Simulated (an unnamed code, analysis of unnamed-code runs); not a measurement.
# The substitutional impurity Tl_Ba in BaO (Fm-3m) at charge 0

Wanted: the geometry of Tl_Ba at charge 0 in BaO (Fm-3m), and the states that it brings. We take a cell of 64 host atoms with 1 Ba taken out and 1 Tl put in.

Main program and level: unnamed code; plane-wave PAW DFT, LDA; relaxation and single points of a defect supercell.

## (1) The starting structure

The cell holds 64 atoms: 31 Ba, 32 O and 1 Tl. Its edges and angles: a = 10.868 Å, b = 10.868 Å, c = 10.868 Å, α = 90.0°, β = 90.0°, γ = 90.0°. It derives from BaO (space group Fm-3m). Nearest the centre at fractional (0.500, 0.500, 0.500): Tl57 at 0.00 Å, O62 at 2.72 Å, O61 at 2.72 Å, O31 at 2.72 Å, O63 at 2.72 Å, O53 at 2.72 Å, O46 at 2.72 Å, Ba12 at 3.84 Å.

Coordinates:

```xyz
64
Lattice="10.8681 0.0000 0.0000 0.0000 10.8681 0.0000 0.0000 0.0000 10.8681" Properties=species:S:1:pos:R:3 pbc="T T T"
Ba    0.0000    0.0000    0.0000
Ba    0.0000    2.7170    2.7170
Ba    2.7170    0.0000    2.7170
Ba    2.7170    2.7170    0.0000
O     0.0000    0.0000    2.7170
O     0.0000    2.7170    0.0000
O     2.7170    0.0000    0.0000
O     2.7170    2.7170    2.7170
Ba    0.0000    0.0000    5.4340
Ba    0.0000    2.7170    8.1511
Ba    2.7170    0.0000    8.1511
Ba    2.7170    2.7170    5.4340
O     0.0000    0.0000    8.1511
O     0.0000    2.7170    5.4340
O     2.7170    0.0000    5.4340
O     2.7170    2.7170    8.1511
Ba    0.0000    5.4340    0.0000
Ba    0.0000    8.1511    2.7170
Ba    2.7170    5.4340    2.7170
Ba    2.7170    8.1511    0.0000
O     0.0000    5.4340    2.7170
O     0.0000    8.1511    0.0000
O     2.7170    5.4340    0.0000
O     2.7170    8.1511    2.7170
Ba    0.0000    5.4340    5.4340
Ba    0.0000    8.1511    8.1511
Ba    2.7170    5.4340    8.1511
Ba    2.7170    8.1511    5.4340
O     0.0000    5.4340    8.1511
O     0.0000    8.1511    5.4340
O     2.7170    5.4340    5.4340
O     2.7170    8.1511    8.1511
Ba    5.4340    0.0000    0.0000
Ba    5.4340    2.7170    2.7170
Ba    8.1511    0.0000    2.7170
Ba    8.1511    2.7170    0.0000
O     5.4340    0.0000    2.7170
O     5.4340    2.7170    0.0000
O     8.1511    0.0000    0.0000
O     8.1511    2.7170    2.7170
Ba    5.4340    0.0000    5.4340
Ba    5.4340    2.7170    8.1511
Ba    8.1511    0.0000    8.1511
Ba    8.1511    2.7170    5.4340
O     5.4340    0.0000    8.1511
O     5.4340    2.7170    5.4340
O     8.1511    0.0000    5.4340
O     8.1511    2.7170    8.1511
Ba    5.4340    5.4340    0.0000
Ba    5.4340    8.1511    2.7170
Ba    8.1511    5.4340    2.7170
Ba    8.1511    8.1511    0.0000
O     5.4340    5.4340    2.7170
O     5.4340    8.1511    0.0000
O     8.1511    5.4340    0.0000
O     8.1511    8.1511    2.7170
Tl    5.4340    5.4340    5.4340
Ba    5.4340    8.1511    8.1511
Ba    8.1511    5.4340    8.1511
Ba    8.1511    8.1511    5.4340
O     5.4340    5.4340    8.1511
O     5.4340    8.1511    5.4340
O     8.1511    5.4340    5.4340
O     8.1511    8.1511    8.1511
```

Screening for the image-charge correction: ε∞ = 4.31, ε0 = 77.09, computed on the host (DFPT, PBEsol, on the LDA cell), and a cell off the functional's own equilibrium shifts the ionic part.

The cell's shortest repeat is 10.9 Å.

Spin is on, and the cell's moment is fixed at 1 μB.

## (2) Relaxing the atoms, LDA

Each atom starts 0.05 Å or so off its site in a random direction: a symmetric start keeps its symmetry, and would miss off-centre moves and Jahn–Teller distortions. Forces are taken at the zone centre alone. The electron count is odd, so at least one spin is unpaired; this run locks the moment at 1 μB.

Contents of q0_M1.relax_smeared/input.yaml:

```yaml
crystal:
  lattice:
    - [5.43403754, 0.0, 0.0]
    - [0.0, 5.43403754, 0.0]
    - [0.0, 0.0, 5.43403754]
  atoms:
    - { symbol: Ba, position: [0.0, 0.0, 0.0] }
    - { symbol: Ba, position: [0.0, 0.5, 0.5] }
    - { symbol: Ba, position: [0.5, 0.0, 0.5] }
    - { symbol: Ba, position: [0.5, 0.5, 0.0] }
    - { symbol: O, position: [0.0, 0.0, 0.5] }
    - { symbol: O, position: [0.0, 0.5, 0.0] }
    - { symbol: O, position: [0.5, 0.0, 0.0] }
    - { symbol: O, position: [0.5, 0.5, 0.5] }
  supercell: [2, 2, 2]
  defects: [{ substitution: { at: 56, symbol: Tl } }]
basis:
  ecutwfc: 420
  xc_grid: 2
hamiltonian:
  xc: lda
kpoints:
  mp_grid: { grid: [1, 1, 1] }
magnetization:
  spin_polarized: true
  initial_magnetization: 1
  spin_locking: { lock_magnetization: hard }
scf:
  occupations: { method: fermi_dirac, width: 0.01 }
  max_iter: 100
output:
  forces: true
  charged_corrections: { epsilon: 4.31, static_epsilon: 77.09 }
relax:
  f_tol: 0.01
  max_steps: 80
  random_displacement: { amplitude: 0.05, seed: 2800 }
checkpoint:
  write: "../q0_M1.relax_smeared.run"
  compress: false
  write_wavefunctions: true
  write_every: 100000
```

Run with:

```
$ dft run input.yaml --threads 4 --pin off --max-ram 14131MiB --backend cpu --events-out ev --progress --plain --runs-dir out
```

Numbers of over 12 decimals in the logs are rounded to 6 here.

The program printed:

```text
[... repeated set-up lines and file paths are left out, and long positions are rounded to six places ...]
Engine: dft, aarch64-unknown-linux-gnu
Pseudopotentials: kind: paw
Pseudopotential: Ba, paw, valence charge 10, recommended cutoff 420 eV (normal), Ba.paw
Pseudopotential: O, paw, valence charge 6, recommended cutoff 420 eV (normal), O.paw
Pseudopotential: Tl, paw, valence charge 13, recommended cutoff 420 eV (normal), Tl.paw
Functional definition: SPW92
  exchange = slater_x
  correlation = pw_c
Crystal: 64 atoms, lattice volume = 1283.683 Å³
Basis set: ecut = 420 eV, 25173 PW (Γ), exchange–correlation on 150×150×150 points (8 copies of the dense FFT grid, shifted against one another)
Bands: 322, of which v1, the nominal top of the filled ones, is band 258 counted from 1 (257 counted from 0)
Symmetry: 1 space group operations
k-points: 1
Non-local potential: Ba, projectors of the file, l = 0: 3, l = 1: 2, l = 2: 2, l = 3: 2
Non-local potential: O, projectors of the file, l = 0: 2, l = 1: 2, l = 2: 1
Non-local potential: Tl, projectors of the file, l = 0: 2, l = 1: 2, l = 2: 2, l = 3: 1
PAW form: soft (Blöchl's): semilocal exchange-correlation on the pseudo side does not see the compensation charge
PAW frozen core: Ba, regenerated for the run's functional, and the local potential with it (the file was generated under x = pbe(κ = 0.804, μ = 0.219515), c = pbe(β = 0.066725))
PAW frozen core: O, regenerated for the run's functional, and the local potential with it (the file was generated under x = pbe(κ = 0.804, μ = 0.219515), c = pbe(β = 0.066725))
PAW frozen core: Tl, regenerated for the run's functional, and the local potential with it (the file was generated under x = pbe(κ = 0.804, μ = 0.219515), c = pbe(β = 0.066725))
PAW one-centre angular grid: Ba, 194 points (default); XC on 64 Gauss nodes
PAW one-centre angular grid: O, 110 points (default); XC on 64 Gauss nodes
PAW one-centre angular grid: Tl, 590 points (default); XC on 64 Gauss nodes
Initial density: superposition of atomic densities (chi_scale 0.1, normalization cell, long waves kept (reshape's long-wave potential 0.14 eV rms))
Starting moments: Σ|m| = 1 μB on 64 of 64 sites
Initial wavefunctions: pseudopotential atomic-orbital guess
Functional: x = slater, c = lda
SCF iter   1: F=—  HF=-208183.606687 eV  |F-HF|=—  |Δ(HF+E_count)|=         —  Δρ=5.02e-2 (↑5.02e-2 ↓4.95e-2)  dr2=1.29e2  dr2_m=5.72e-3  M=1.000 μB ∫|m|=1.004 μB  β_m=0.30  ethr=3.10e-3  ⟨swp⟩=7.0  Hψ=2932  notcnv=0  defer=65
preconditioner: auto → Kerker (q_TF=auto, 2.343 Å⁻¹)  [metal: Δε(μ)=0.016 eV  Ē_g=11.563 eV  σ=0.010 eV  W_gap=0.38  n_scr=256 (ndim 8)  ℏωp=22.1 eV  f_vac=0.000  D(μ)=51.81/eV (n_scr^D=436)]
spin=Collinear: Kerker preconditioning applied to the charge; magnetization (m = ρ↑ − ρ↓) channel mixes plain (no charge-response kernel on spin).
SCF iter   2: F=—  HF=-208163.969311 eV  |F-HF|=—  |Δ(HF+E_count)|=    1.96e1  Δρ=1.51e-2 (↑1.44e-2 ↓1.51e-2)  dr2=1.57e1  dr2_m=8.02e-2  M=1.000 μB ∫|m|=1.079 μB  β_m=0.34  ethr=3.10e-3  ⟨swp⟩=2.5  Hψ=1215  notcnv=0  defer=110
SCF iter   3: F=—  HF=-208161.968179 eV  |F-HF|=—  |Δ(HF+E_count)|=    2.00e0  Δρ=8.41e-3 (↑7.56e-3 ↓8.41e-3)  dr2=6.39e0  dr2_m=3.66e-2  M=1.000 μB ∫|m|=1.086 μB  β_m=0.63  ethr=3.04e-3  ⟨swp⟩=2.5  Hψ=700  notcnv=0  defer=110
SCF iter   4: F=—  HF=-208161.596017 eV  |F-HF|=—  |Δ(HF+E_count)|=   3.72e-1  Δρ=1.26e-2 (↑8.18e-3 ↓1.26e-2)  dr2=6.35e0  dr2_m=9.71e-2  M=1.000 μB ∫|m|=1.113 μB  β_m=0.48  ethr=1.24e-3  ⟨swp⟩=2.5  Hψ=1214  notcnv=0  defer=116
SCF iter   5: F=—  HF=-208160.846067 eV  |F-HF|=—  |Δ(HF+E_count)|=   7.50e-1  Δρ=2.54e-3 (↑1.71e-3 ↓2.54e-3)  dr2=2.70e-1  dr2_m=1.13e-2  M=1.000 μB ∫|m|=1.121 μB  β_m=0.53  ethr=1.23e-3  ⟨swp⟩=2.5  Hψ=936  notcnv=0  defer=110
SCF iter   6: F=—  HF=-208160.826544 eV  |F-HF|=—  |Δ(HF+E_count)|=   1.95e-2  Δρ=1.34e-3 (↑8.87e-4 ↓1.34e-3)  dr2=6.33e-2  dr2_m=4.02e-3  M=1.000 μB ∫|m|=1.129 μB  β_m=0.62  ethr=5.25e-5  ⟨swp⟩=3.0  Hψ=762  notcnv=0  defer=110
SCF iter   7: F=—  HF=-208160.829987 eV  |F-HF|=—  |Δ(HF+E_count)|=   3.44e-3  Δρ=1.02e-3 (↑6.93e-4 ↓1.02e-3)  dr2=3.98e-2  dr2_m=6.33e-4  M=1.000 μB ∫|m|=1.127 μB  β_m=0.54  ethr=1.23e-5  ⟨swp⟩=3.0  Hψ=1220  notcnv=0  defer=110
SCF iter   8: F=—  HF=-208160.825424 eV  |F-HF|=—  |Δ(HF+E_count)|=   4.56e-3  Δρ=5.17e-4 (↑1.63e-4 ↓5.17e-4)  dr2=7.14e-3  dr2_m=6.68e-4  M=1.000 μB ∫|m|=1.123 μB  β_m=0.56  ethr=7.72e-6  ⟨swp⟩=2.0  Hψ=1006  notcnv=0  defer=110
SCF iter   9: F=—  HF=-208160.825036 eV  |F-HF|=—  |Δ(HF+E_count)|=   3.88e-4  Δρ=9.39e-5 (↑8.25e-5 ↓9.39e-5)  dr2=4.90e-4  dr2_m=9.00e-6  M=1.000 μB ∫|m|=1.129 μB  β_m=0.61  ethr=1.39e-6  ⟨swp⟩=2.0  Hψ=709  notcnv=0  defer=110
SCF iter  10: F=—  HF=-208160.823437 eV  |F-HF|=—  |Δ(HF+E_count)|=   1.60e-3  Δρ=6.12e-5 (↑3.21e-5 ↓6.12e-5)  dr2=2.47e-4  dr2_m=5.03e-6  M=1.000 μB ∫|m|=1.130 μB  β_m=0.62  ethr=9.51e-8  ⟨swp⟩=2.0  Hψ=1049  notcnv=0  defer=110
SCF iter  11: F=—  HF=-208160.823424 eV  |F-HF|=—  |Δ(HF+E_count)|=   1.31e-5  Δρ=3.20e-5 (↑2.50e-5 ↓3.20e-5)  dr2=4.43e-5  dr2_m=7.38e-7  M=1.000 μB ∫|m|=1.129 μB  β_m=0.50  ethr=4.80e-8  ⟨swp⟩=2.0  Hψ=712  notcnv=0  defer=110
SCF iter  12: F=—  HF=-208160.823418 eV  |F-HF|=—  |Δ(HF+E_count)|=   5.59e-6  Δρ=8.99e-6 (↑7.09e-6 ↓8.99e-6)  dr2=2.98e-6  dr2_m=1.40e-7  M=1.000 μB ∫|m|=1.129 μB  β_m=0.50  ethr=8.61e-9  ⟨swp⟩=2.5  Hψ=984  notcnv=0  defer=110
SCF iter  13: F=—  HF=-208160.823418 eV  |F-HF|=—  |Δ(HF+E_count)|=   1.83e-7  Δρ=4.36e-6 (↑3.65e-6 ↓4.36e-6)  dr2=4.52e-7  dr2_m=8.98e-8  M=1.000 μB ∫|m|=1.129 μB  β_m=0.65  ethr=4.85e-10  ⟨swp⟩=3.0  Hψ=1683  notcnv=0
SCF iter  14: F=-208160.823418 eV  HF=-208160.823418 eV  |F-HF|=4.12e-7  |Δ(HF+E_count)|=   1.07e-7  Δρ=3.03e-6 (↑3.03e-6 ↓2.87e-6)  dr2=4.68e-7  dr2_m=5.26e-9  M=1.000 μB ∫|m|=1.129 μB  ethr=8.77e-11  ⟨swp⟩=3.0  Hψ=1358  notcnv=0
SCF 1 converged in 14 iterations: F = -208160.823418 eV  dr2 = 4.68e-7
  greatest PAW one-centre occupation: 0.970 electrons in one spin orbital (limit 2), on the Tl atom at site 56 (counted from 0), in its partial waves of l = 2
relax step   1: F+E_penalty+E_count = -208160.82341797 eV  Δ(F+E_penalty+E_count) = +0.000e0 eV  max|allowed force component| = 5.202e-1 eV/Å  Δτ_max = 0.0000 Å  (14 SCF iters, dr2 threshold 2.50e-6 eV, accepted)
[... the SCF cycles and remarks between the steps are left out from here to the last step ...]
relax step   2: F+E_penalty+E_count = -208160.56941157 eV  Δ(F+E_penalty+E_count) = +2.540e-1 eV  max|allowed force component| = 1.008e0 eV/Å  Δτ_max = 0.1950 Å  (17 SCF iters, dr2 threshold 1.69e-5 eV, rejected (line search))
[...]
relax step  18: F+E_penalty+E_count = -208162.27285087 eV  Δ(F+E_penalty+E_count) = -6.016e-3 eV  max|allowed force component| = 1.624e-2 eV/Å  Δτ_max = 0.1268 Å  (9 SCF iters, dr2 threshold 3.31e-6 eV, accepted)
relax step  19: F+E_penalty+E_count = -208162.25635691 eV  Δ(F+E_penalty+E_count) = +1.649e-2 eV  max|allowed force component| = 2.751e-1 eV/Å  Δτ_max = 0.1944 Å  (13 SCF iters, rejected (line search))
relax step  20: F+E_penalty+E_count = -208162.27561261 eV  Δ(F+E_penalty+E_count) = -2.762e-3 eV  max|allowed force component| = 9.270e-3 eV/Å  Δτ_max = 0.0698 Å  (12 SCF iters, accepted)
relax step  21: F+E_penalty+E_count = -208162.27525641 eV  Δ(F+E_penalty+E_count) = +3.562e-4 eV  max|allowed force component| = 3.157e-2 eV/Å  Δτ_max = 0.0865 Å  (10 SCF iters, rejected (line search))
relax step  22: F+E_penalty+E_count = -208162.27634419 eV  Δ(F+E_penalty+E_count) = -7.316e-4 eV  max|allowed force component| = 8.205e-3 eV/Å  Δτ_max = 0.0423 Å  (9 SCF iters, accepted)
relax step  23: F+E_penalty+E_count = -208162.27570710 eV  Δ(F+E_penalty+E_count) = +6.371e-4 eV  max|allowed force component| = 3.058e-2 eV/Å  Δτ_max = 0.0323 Å  (9 SCF iters, rejected (line search))
SCF iter   1: F=—  HF=-208162.279287 eV  |F-HF|=—  |Δ(HF+E_count)|=         —  Δρ=3.09e-4 (↑2.94e-4 ↓3.09e-4)  dr2=5.36e-3  dr2_m=5.14e-6  M=1.000 μB ∫|m|=1.127 μB  β_m=0.30  ethr=7.35e-6  ⟨swp⟩=6.0  Hψ=1752  notcnv=0  defer=110
SCF iter   2: F=—  HF=-208162.278450 eV  |F-HF|=—  |Δ(HF+E_count)|=   8.37e-4  Δρ=1.80e-4 (↑1.73e-4 ↓1.80e-4)  dr2=1.34e-3  dr2_m=5.42e-6  M=1.000 μB ∫|m|=1.127 μB  β_m=0.40  ethr=1.04e-6  ⟨swp⟩=2.0  Hψ=932  notcnv=0  defer=110
SCF iter   3: F=—  HF=-208162.278151 eV  |F-HF|=—  |Δ(HF+E_count)|=   2.99e-4  Δρ=8.61e-5 (↑8.31e-5 ↓8.61e-5)  dr2=3.65e-4  dr2_m=6.16e-7  M=1.000 μB ∫|m|=1.127 μB  β_m=0.44  ethr=2.61e-7  ⟨swp⟩=2.0  Hψ=978  notcnv=0  defer=110
SCF iter   4: F=—  HF=-208162.278092 eV  |F-HF|=—  |Δ(HF+E_count)|=   5.90e-5  Δρ=4.68e-5 (↑2.77e-5 ↓4.68e-5)  dr2=6.92e-5  dr2_m=2.95e-6  M=1.000 μB ∫|m|=1.127 μB  β_m=0.41  ethr=7.09e-8  ⟨swp⟩=2.0  Hψ=984  notcnv=0  defer=110
SCF iter   5: F=—  HF=-208162.276485 eV  |F-HF|=—  |Δ(HF+E_count)|=   1.61e-3  Δρ=1.66e-5 (↑1.64e-5 ↓1.66e-5)  dr2=1.09e-5  dr2_m=7.23e-8  M=1.000 μB ∫|m|=1.127 μB  β_m=0.55  ethr=1.34e-8  ⟨swp⟩=2.0  Hψ=720  notcnv=0  defer=110
SCF iter   6: F=—  HF=-208162.276484 eV  |F-HF|=—  |Δ(HF+E_count)|=   1.59e-6  Δρ=7.45e-6 (↑6.38e-6 ↓7.45e-6)  dr2=2.63e-6  dr2_m=1.95e-8  M=1.000 μB ∫|m|=1.127 μB  β_m=0.50  ethr=2.12e-9  ⟨swp⟩=2.0  Hψ=966  notcnv=0  defer=110
SCF iter   7: F=—  HF=-208162.276483 eV  |F-HF|=—  |Δ(HF+E_count)|=   3.72e-7  Δρ=2.86e-6 (↑2.41e-6 ↓2.86e-6)  dr2=3.27e-7  dr2_m=5.38e-9  M=1.000 μB ∫|m|=1.127 μB  β_m=0.58  ethr=5.10e-10  ⟨swp⟩=2.0  Hψ=966  notcnv=0  defer=110
SCF iter   8: F=—  HF=-208162.276483 eV  |F-HF|=—  |Δ(HF+E_count)|=   2.01e-9  Δρ=2.05e-6 (↑1.37e-6 ↓2.05e-6)  dr2=1.50e-7  dr2_m=2.90e-9  M=1.000 μB ∫|m|=1.127 μB  β_m=0.49  ethr=1.94e-11  ⟨swp⟩=4.0  Hψ=1951  notcnv=0
SCF iter   9: F=-208162.276483 eV  HF=-208162.276483 eV  |F-HF|=1.16e-10  |Δ(HF+E_count)|=   1.49e-8  Δρ=5.80e-7 (↑5.51e-7 ↓5.80e-7)  dr2=7.98e-9  dr2_m=2.47e-10  M=1.000 μB ∫|m|=1.127 μB  ethr=1.94e-11  ⟨swp⟩=3.0  Hψ=1584  notcnv=0
SCF 24 converged in 9 iterations: F = -208162.276483 eV  dr2 = 7.98e-9
relax step  24: F+E_penalty+E_count = -208162.27648347 eV  Δ(F+E_penalty+E_count) = -1.393e-4 eV  max|allowed force component| = 7.377e-3 eV/Å  Δτ_max = 0.0152 Å  (9 SCF iters, accepted)
NSCF: frozen V_eff on 1 k-points
the band table was solved once a step of the walk had ended and its energy, with any forces and stress, was formed, with the checks that follow a solve (2534 applications of the Hamiltonian). They found nothing against the state; [...]
SCF converged after 9 iterations
Stability checked in part: among states of this total moment the steps that led to this state did not find it unstable. No probe was made; neither looks for a lower state of another moment (fixed_total_moment; see scf.lower_state_search)
Magnetization: 1.0000 μB (258.0000 up, 257.0000 down)
Absolute magnetization: 1.1263 μB (∫|ρ↑−ρ↓|, with the PAW one-centre terms)
Spin contamination: 0.0007 ħ² per cell (⟨S²⟩ above its minimum at these occupations)
Per-site moments (μB) at R_I (Å): [(0.00435838, 1.055369), (0.00511659, 1.053472), (0.00339608, 1.046122), [... 61 left out ...]
Free energy (F): -208162.276483 eV
Harris-Foulkes:  -208162.276483 eV  (|F-HF|=1.16e-10)
Internal energy: -208162.257932 eV  (E = F + TS)
E sigma→0 (E₀):  -208162.267208 eV
Entropy (-TS):   -0.018552 eV (-0.290 meV/atom)
Fermi energy:    8.891391 (↑ 10.023817, ↓ 8.891391) eV
--- Per-component energies (eV) ---
  E_band       = -273.535476
  E_kinetic    = 11224.596602
  E_local      = -18332.542739  (includes V_loc(G=0)·N_el)
  E_nonlocal   = 3793.572743
  E_hartree    = 6554.153987
  E_xc         = -7794.186223
  E_vxc        = -7430.649562  (∫ρ·V_xc dr)
  E_paw        = -171355.920623  (= ΣΔE_a)
  E_vpaw       = -2636.899489  (= ΣTr[D̂ρ^β])
  E_aug_tail   = 0.078619  (compensation charges beyond the density's cutoff)
  E_ewald      = -32263.728209
  E_core_change = 11.717911  (= ΣΔE_core)
  E_smearing   = -0.018552  (= −TS)
  E_closure    = -0.000000  (closes the sum)
  Σ components = -208162.276483   (vs F -208162.276483, Δ=0.00e0)
--- Forces (eV/Å), atoms counted from 1 ---
  atom   1  Ba     0.00130954    -0.00342525    -0.00582185
  atom   2  Ba     0.00366442     0.00324861    -0.00369854
  [... 9 atoms left out ...]
  atom  12  Ba     0.00115745     0.00096495     0.00264467
  [... 6 atoms left out ...]
  atom  19  Ba    -0.00167915     0.00173093    -0.00601935
  [... 11 atoms left out ...]
  atom  31  O      0.00171747     0.00068881     0.00119673
  [... 2 atoms left out ...]
  atom  34  Ba    -0.00264234    -0.00334320    -0.00198360
  [... 11 atoms left out ...]
  atom  46  O     -0.00051239    -0.00234805     0.00294200
  [... 6 atoms left out ...]
  atom  53  O      0.00022725     0.00053216    -0.00211077
  [... 3 atoms left out ...]
  atom  57  Tl    -0.00257713     0.00221354     0.00737666
  [... 3 atoms left out ...]
  atom  61  O      0.00044098    -0.00032692    -0.00358609
  atom  62  O     -0.00009967    -0.00206572     0.00133694
  atom  63  O      0.00246975     0.00071615     0.00179507
  [... 1 atom left out ...]
  max |Σ_I F_I| component: 7.87e-6 eV/Å
--- Band table (eV) ---
  k-point 0 ↑: bands = ["-16.8980", "-16.7439", "-16.7437", "-16.7260", [... 314 left out ...] "15.0331", "15.2232", "15.2245", "15.2474"]
  k-point 0 ↓: bands = ["-16.8968", "-16.7431", "-16.7429", "-16.7238", [... 314 left out ...] "15.0404", "15.2282", "15.2295", "15.2519"]
--- Relaxed structure (24 steps of the walk, 18 accepted, 0 SCFs on fresh bases) ---
  F+E_penalty+E_count = -208162.27648347 eV   max|allowed force component| = 7.377e-3 eV/Å
  atoms:
    - { symbol: Ba, position: [0.008041, -0.007197, -0.007185] }
    - { symbol: Ba, position: [0.009459, 0.242964, 0.243009] }
    [... 9 atoms left out ...]
    - { symbol: Ba, position: [0.261342, 0.251104, 0.492263] }
    [... 6 atoms left out ...]
    - { symbol: Ba, position: [0.261423, 0.492014, 0.251537] }
    [... 11 atoms left out ...]
    - { symbol: O, position: [0.220189, 0.501808, 0.501866] }
    [... 2 atoms left out ...]
    - { symbol: Ba, position: [0.510508, 0.244873, 0.244871] }
    [... 11 atoms left out ...]
    - { symbol: O, position: [0.502387, 0.251253, 0.498367] }
    [... 6 atoms left out ...]
    - { symbol: O, position: [0.502258, 0.498561, 0.250797] }
    [... 3 atoms left out ...]
    - { symbol: Tl, position: [0.512936, 0.487882, 0.487833] }
    [... 3 atoms left out ...]
    - { symbol: O, position: [0.498840, 0.501988, 0.780481] }
    - { symbol: O, position: [0.498985, 0.780701, 0.501843] }
    - { symbol: O, position: [0.749647, 0.498422, 0.498427] }
    [... 1 atom left out ...]
```

It took 11 min on 4 threads of Arm Neoverse V1, shared host; peak memory 2.4 GiB; 42 min of CPU time.

Relaxation path (22 of 24):

```tsv
step	energy less that of the first step (eV)	largest force component (eV/Å)
1	0.0000	0.5202
2	0.2540	1.0085
3	-0.4908	0.5213
4	-0.8002	0.2593
5	-0.8612	0.1280
6	-0.9689	0.1846
8	-1.1025	0.1604
9	-1.2644	0.1074
10	-1.3323	0.1423
11	-1.3421	0.0873
12	-1.3560	0.0597
13	-1.4201	0.0579
14	-1.4196	0.0918
15	-1.4328	0.0299
16	-1.4427	0.0469
17	-1.4434	0.0575
19	-1.4329	0.2751
20	-1.4522	0.0093
21	-1.4518	0.0316
22	-1.4529	0.0082
23	-1.4523	0.0306
24	-1.4531	0.0074
```

Relaxation steps 2, 7, 14, 19, 21, 23 were tried and not accepted.

The atoms that moved most (Å, from the sites as typed, ahead of the random displacement, the mean shift of all atoms taken out):

```tsv
atom	dx	dy	dz	length
O62	-0.019	0.333	0.019	0.334
O31	-0.332	0.019	0.019	0.333
O61	-0.021	0.021	0.330	0.331
Ba27	0.171	-0.071	-0.172	0.253
Ba58	0.071	-0.171	-0.172	0.253
Ba28	0.171	-0.171	-0.071	0.253
Tl57	0.132	-0.132	-0.134	0.230
O29	-0.149	0.093	0.091	0.197
```

The largest force component ends at 0.0074 eV/Å, within the tolerance of 0.01 eV/Å. The energy fell by 1.45 eV, counted from the randomly displaced start.

Neighbours of Tl57 at the end:

```tsv
atom	distance (Å)
O46	2.577
O63	2.578
O53	2.581
O61	3.188
O31	3.189
O62	3.190
Ba51	3.735
Ba34	3.735
Ba44	3.738
Ba19	3.751
Ba50	3.751
Ba42	3.754
Ba59	3.754
Ba60	3.755
Ba12	3.755
Ba28	3.788
```

[end of part 1 of 2]

[Logs are printed without paths, hosts, clocks, repeated set-up lines and the standing remarks that a program may print on its own settings, such as how far it seeks lower states.]

[Hosts, paths, dates, database ids (printed as entryN), source tags and the programs' standing remarks are cut or masked in the printed files.]

[A defect's name tells the site on which it was built; relaxed atoms can leave that site.]

[For some hosts the program warned that the k-mesh of the response run may be too coarse for force constants and the static dielectric constant; such warnings are not shown here.]
